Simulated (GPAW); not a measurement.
# Calculated records

```xyz
3
Lattice="4.063 0.000 0.000 -2.032 3.519 0.000 0.000 0.000 19.186" Properties=species:S:1:pos:R:3 subject="STM contrast on 1T-BiSCl monolayer" method="GPAW, PAW setups; slab in vacuum (and 1 further level or step)" program="GPAW 26.7.0" settings_of_one_run="mode pw, cutoff 400 eV, PBE, k mesh (9, 9), fermi-dirac smearing, smearing width 0.05 eV, nbands 160, dipole on, probe 5.8 Å, height 3 Å, vac 8 Å, STM (-0.5, 0.5) V" cost="3 runs, 7.5 min in all on 1 thread of Intel Xeon at 2.60GHz (Ice Lake), shared host (the runs of this entry)" notes="The levels nearest the Fermi level on the mesh lie 1.78 eV apart, so the slab is gapped there: the smearing puts the Fermi level inside the gap, and from either face the ionisation energy is the work function plus 0.95 eV. Both are Kohn-Sham levels on the mesh, and semilocal gaps are too small, so the affinity tends to come out too large and the ionisation energy too small. The relaxation of atoms and cell ran in a fully periodic cell without the dipole layer, so the atoms of this polar layer felt a small spurious field. The layer’s cell and atoms come from the relaxation; spin-orbit coupling and temperature are left out." work_function_upper_and_lower_face_fermi_level_placed_in_the_gap_by_the_smearing="5.771 and 6.057 eV" ionisation_energy_from_the_upper_face_highest_filled_level_on_the_mesh="6.72 eV" electron_affinity_from_the_upper_face_lowest_empty_kohn_sham_level_on_the_mesh="4.94 eV" dipole_along_the_normal="0.0226 e Å"
Cl    2.032    1.173    8.000
Bi    0.000    0.000    9.761
S     0.000    2.346   11.186
```

[Logs are printed without paths, hosts, clocks, repeated set-up lines and the standing remarks that a program may print on its own settings, such as how far it seeks lower states.]

[Hosts, paths, dates, database ids (printed as entryN), source tags and the programs' standing remarks are cut or masked in the printed files.]
